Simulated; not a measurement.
# Simulated STM of Au(322), part 3 of 3

What would an STM show on Au(322) at several biases?

Plane-wave DFT, PBE, built-in PAW (the session's first sound run).

So far, work function, upper face (eV): step 2 (relaxation) 5.17; step 3 (images and spectra) 5.19.

## (4) The same run with other settings

Level of this step: plane-wave DFT, PBE, built-in PAW; Tersoff-Hamann images.

A run with a changed input: it repeats the earlier run that gave the images with kpoints.mp_grid.grid from [20, 6, 1] to [5, 2, 1]; its output block differs too.

File input.yaml:

```yaml
crystal:
  lattice:
    - [2.88499567, 0.0, 0.0]
    - [0.0, 11.89514187, 0.0]
    - [0.0, 0.0, 25.9059081513]
  atoms:
    - { symbol: Au, position: [0.5, 0.38235294, 0.3281104816] }
    - { symbol: Au, position: [0.0, 0.17647059, 0.347209317] }
    - { symbol: Au, position: [0.5, 0.97058824, 0.3663081524] }
    - { symbol: Au, position: [0.0, 0.76470588, 0.3854069877] }
    - { symbol: Au, position: [0.5, 0.55882353, 0.4045058231] }
    - { symbol: Au, position: [0.0, 0.35294118, 0.4236046585] }
    - { symbol: Au, position: [0.5, 0.1457645005, 0.4483542155] }
    - { symbol: Au, position: [0.0, 0.9369085362, 0.4677076144] }
    - { symbol: Au, position: [0.5, 0.7270167082, 0.4857586935] }
    - { symbol: Au, position: [0.0, 0.5184441459, 0.5055434845] }
    - { symbol: Au, position: [0.5, 0.3170519672, 0.5268450366] }
    - { symbol: Au, position: [0.0, 0.1091177738, 0.5470391776] }
    - { symbol: Au, position: [0.5, 0.8999410378, 0.5662235074] }
    - { symbol: Au, position: [0.0, 0.6882112492, 0.5829058331] }
    - { symbol: Au, position: [0.5, 0.4852222702, 0.613357499] }
    - { symbol: Au, position: [0.0, 0.2835764439, 0.6293368421] }
    - { symbol: Au, position: [0.5, 0.0843389499, 0.6489959808] }
    - { symbol: Au, position: [0.0, 0.8860359135, 0.6682599064] }
    - { symbol: Au, position: [0.5, 0.6823050676, 0.6782932622] }
kpoints:
  mp_grid: { grid: [5, 2, 1] }
hamiltonian:
  xc: pbe
scf:
  occupations: { method: fermi_dirac, width: 0.05 }
  convergence: { dr2_threshold: 1.0e-09 }
  n_extra_bands: 36
efield:
  axis: 3
  dipole_correction: true
  ramp_position: 0.97
  ramp_width: 0.06
output:
  band_densities: [{ e_range: [-1.0, 0] }, { e_range: [0, 1.0] }]
  write_potential: true
  write_density: true
  volumetric_format: npy
```

Launch:

```bash
$ dft run input.yaml --threads 4 --pin off --max-ram 12288MiB --backend cpu --events-out ev --progress --plain --runs-dir out
```

Numbers of over 12 decimals in the logs are rounded to 6 here.

Log:

```text
[...]
Crystal: 19 atoms, lattice volume = 889.024 Å³
Basis set: ecut = 420 eV, 17381 PW (Γ)
Bands: 217, of which v1, the nominal top of the filled ones, is band 181 counted from 1 (180 counted from 0)
Symmetry: 2 space group operations
[...]
k-points: 6 of 10
[...]
SCF iter   1: F=—  HF=-249834.124497 eV  |F-HF|=—  |Δ(HF+E_count)|=         —  Δρ=3.42e-3  dr2=1.32e0  ethr=1.77e-3  p=-0.004 e·Å  D=-8.17e-4 V/Å  ΔV_dip=0.02 eV  dr2_dipole=2.95e-3  V_vac-E_F(+/−)=4.82/4.80 eV  ⟨swp⟩=7.0  Hψ=5160  notcnv=0  defer=93
[...]
SCF iter  13: F=-249834.046677 eV  HF=-249834.046677 eV  |F-HF|=3.49e-10  |Δ(HF+E_count)|=   1.25e-9  Δρ=1.22e-7  dr2=7.48e-10  ethr=1.00e-12  p=-0.011 e·Å  D=-2.18e-3 V/Å  ΔV_dip=0.06 eV  dr2_dipole=1.20e-10  V_vac-E_F(+/−)=5.25/5.19 eV  ⟨swp⟩=14.0  Hψ=5224  notcnv=0
SCF 1 converged in 13 iterations: F = -249834.046677 eV  dr2 = 7.48e-10
[...]
SCF converged after 13 iterations
Free energy (F): -249834.046677 eV
[...]
Internal energy: -249833.974997 eV  (E = F + TS)
E sigma→0 (E₀):  -249834.010837 eV
Entropy (-TS):   -0.071680 eV (-3.773 meV/atom)
Fermi energy:    4.100179 eV
Dipole field:    D = -0.002184 V/Å  (p = -0.010728 e·Å, saw-weighted, corrected)
Work function:   Φ+ = 5.2473 eV   Φ− = 5.1907 eV
[...]
--- Band table (eV; the first three rows and the last of 6) ---
  k-point 0: bands = [... 177 lower, 2.4591, 2.7491, 2.7543, 2.9045, 2.9057, 3.2203, 3.7748, 3.8447, ... 32 higher]
  k-point 1: bands = [... 177 lower, 2.3981, 2.4350, 2.6904, 2.8465, 2.8534, 3.0503, 3.5613, 3.9487, ... 32 higher]
  k-point 2: bands = [... 177 lower, 2.4718, 2.8513, 3.0807, 4.1435, 4.4789, 4.5436, 4.6466, 4.8400, ... 32 higher]
  k-point 5: bands = [... 177 lower, 4.4744, 4.5601, 4.9907, 5.1104, 5.7178, 5.9316, 6.3281, 6.3732, ... 32 higher]
--- Band densities, each state counted as filled ---
  window                                       electrons  max residual (eV)  cut levels
  e_range: [-1, 0]                              5.200000             2.4e-6           0
  e_range: [0, 1]                               5.800000             5.0e-4           0
```

Elapsed: 31 s, on 4 threads of Intel Xeon Platinum 8559C (Emerald Rapids), shared host; peak memory 3.9 GiB.

```tsv
quantity	this run	earlier run	difference
work function, upper face (eV)	5.247	5.189	0.058
work function, lower face (eV)	5.191	5.135	0.056
dipole along the normal (e·Å)	-0.01073	-0.01024	-4.9e-4
decay constant at -1 V (Å⁻¹)	1.257	1.257	3.2e-4
corrugation at -1 V, setpoint from 3.5 Å (Å)	1.285	1.257	0.028
decay constant at +1 V (Å⁻¹)	1.154	1.154	6.5e-4
corrugation at +1 V, setpoint from 3.5 Å (Å)	1.269	1.460	-0.19
```

What moves beyond 0.01 in its unit (for the dipole 0.5 % and 5e-5 e·Å, for corrugations under 0.1 Å a tenth of their size): corrugation at +1 V, setpoint from 3.5 Å (-0.192 Å), dipole along the normal (-0.000492 e·Å), work function, upper face (+0.0584 eV), work function, lower face (+0.0558 eV) and corrugation at -1 V, setpoint from 3.5 Å (+0.0283 Å).

The change shows in the results, which are not taken further.

## (5) The same run with other settings

This step: plane-wave DFT, PBE, built-in PAW; Tersoff-Hamann images, but for the change named below.

Another changed input: it repeats the earlier run that gave the images with hamiltonian.dispersion to d4 and scf.occupations.width from 0.05 to 0.3; its output block differs too.

input.yaml, as its differences from that of step 4:

```diff
@@ -26,7 +26,8 @@
 kpoints:
-  mp_grid: { grid: [5, 2, 1] }
+  mp_grid: { grid: [20, 6, 1] }
 hamiltonian:
   xc: pbe
+  dispersion: d4
 scf:
-  occupations: { method: fermi_dirac, width: 0.05 }
+  occupations: { method: fermi_dirac, width: 0.3 }
   convergence: { dr2_threshold: 1.0e-09 }
```

Log:

```text
[...]
Crystal: 19 atoms, lattice volume = 889.024 Å³
Basis set: ecut = 420 eV, 17381 PW (Γ)
Bands: 217, of which v1, the nominal top of the filled ones, is band 181 counted from 1 (180 counted from 0)
Symmetry: 2 space group operations
[...]
k-points: 44 of 120 (time reversal used)
[...]
SCF iter   1: F=—  HF=-249844.666164 eV  |F-HF|=—  |Δ(HF+E_count)|=         —  Δρ=2.63e-3  dr2=1.05e0  ethr=1.77e-3  p=-0.004 e·Å  D=-8.17e-4 V/Å  ΔV_dip=0.02 eV  dr2_dipole=1.33e-3  V_vac-E_F(+/−)=4.73/4.71 eV  ⟨swp⟩=7.5  Hψ=39135  notcnv=0
[...]
SCF iter  10: F=-249844.629440 eV  HF=-249844.629440 eV  |F-HF|=2.91e-11  |Δ(HF+E_count)|=   7.57e-9  Δρ=1.31e-7  dr2=1.28e-10  ethr=1.00e-12  p=-0.008 e·Å  D=-1.70e-3 V/Å  ΔV_dip=0.04 eV  dr2_dipole=1.02e-13  V_vac-E_F(+/−)=5.21/5.17 eV  ⟨swp⟩=11.6  Hψ=32477  notcnv=0
SCF 1 converged in 10 iterations: F = -249844.629440 eV  dr2 = 1.28e-10
[...]
SCF converged after 10 iterations
Free energy (F): -249844.629440 eV
[...]
Internal energy: -249842.735351 eV  (E = F + TS)
E sigma→0 (E₀):  -249843.682396 eV
Entropy (-TS):   -1.894089 eV (-99.689 meV/atom)
Fermi energy:    4.140204 eV
Dipole field:    D = -0.001703 V/Å  (p = -0.008369 e·Å, saw-weighted, corrected)
Work function:   Φ+ = 5.2112 eV   Φ− = 5.1671 eV
[...]
--- Band table (eV; the first three rows and the last of 44) ---
  k-point 0: bands = [... 177 lower, 2.4600, 2.6843, 2.7495, 2.8162, 2.8962, 3.2105, 3.7521, 3.8177, ... 32 higher]
  k-point 1: bands = [... 177 lower, 2.4446, 2.5192, 2.6695, 2.8026, 3.1703, 3.2849, 3.5398, 3.6156, ... 32 higher]
  k-point 2: bands = [... 177 lower, 2.4125, 2.6025, 2.6360, 2.7272, 2.7726, 3.2328, 3.4080, 4.1691, ... 32 higher]
  k-point 43: bands = [... 177 lower, 4.8451, 4.8542, 5.6510, 5.8058, 5.8509, 5.9033, 5.9905, 6.0135, ... 32 higher]
--- Band densities, each state counted as filled ---
  window                                       electrons  max residual (eV)  cut levels
  e_range: [-1, 0]                              5.733333             3.5e-6           0
  e_range: [0, 1]                               6.116667             2.9e-5           0
```

Wall time 3.5 min (4 threads); peak memory 9.5 GiB; 14 min of CPU time.

```tsv
quantity	this run	earlier run	difference
work function, upper face (eV)	5.211	5.189	0.022
work function, lower face (eV)	5.167	5.135	0.032
dipole along the normal (e·Å)	-0.008369	-0.01024	0.0019
decay constant at -1 V (Å⁻¹)	1.258	1.257	0.0011
corrugation at -1 V, setpoint from 3.5 Å (Å)	1.256	1.257	-6.2e-4
decay constant at +1 V (Å⁻¹)	1.154	1.154	2.8e-4
corrugation at +1 V, setpoint from 3.5 Å (Å)	1.461	1.460	2.6e-4
```

What moves beyond 0.01 in its unit (for the dipole 0.5 % and 5e-5 e·Å, for corrugations under 0.1 Å a tenth of their size): dipole along the normal (+0.00187 e·Å), work function, lower face (+0.0322 eV) and work function, upper face (+0.0223 eV).

The change shows in the results, which are not taken further.

## (6) What came out

- work function: 5.19 eV
- filled states, sample bias -0.3 V, setpoint the mean density at 3.5 Å: corrugation 1.3 Å, highest over Au
- filled states, sample bias -1 V, setpoint the mean density at 3.5 Å: corrugation 1.3 Å, highest over Au
- filled states, sample bias -2 V, setpoint the mean density at 3.5 Å: corrugation 1.3 Å, highest over Au
- empty states, sample bias +0.3 V, setpoint the mean density at 3.5 Å: corrugation 1.5 Å, highest over Au
- empty states, sample bias +1 V, setpoint the mean density at 3.5 Å: corrugation 1.5 Å, highest over Au
- empty states, sample bias +2 V, setpoint the mean density at 3.5 Å: corrugation 1.4 Å, highest over Au

What this shows: The bright spots lie over Au in the filled states and over Au in the empty states, with corrugations from 1.3 to 1.5 Å. Between 3 and 5 Å the density falls as exp(−2κz) with κ from 1.09 to 1.30 Å⁻¹, so the current drops by a factor of 8.8 to 13 per ångström. On this stepped face the corrugation is mostly the profile of the step. The Tersoff-Hamann model takes an s-wave tip and leaves out forces between tip and sample. The in-plane cell was held at the value typed in, not relaxed. Spin-orbit coupling is left out, which matters for the bands of elements this heavy.

[Logs are printed without paths, hosts, clocks, repeated set-up lines and the standing remarks that a program may print on its own settings, such as how far it seeks lower states.]

[Hosts, paths, dates, database ids (printed as entryN), source tags and the programs' standing remarks are cut or masked in the printed files.]
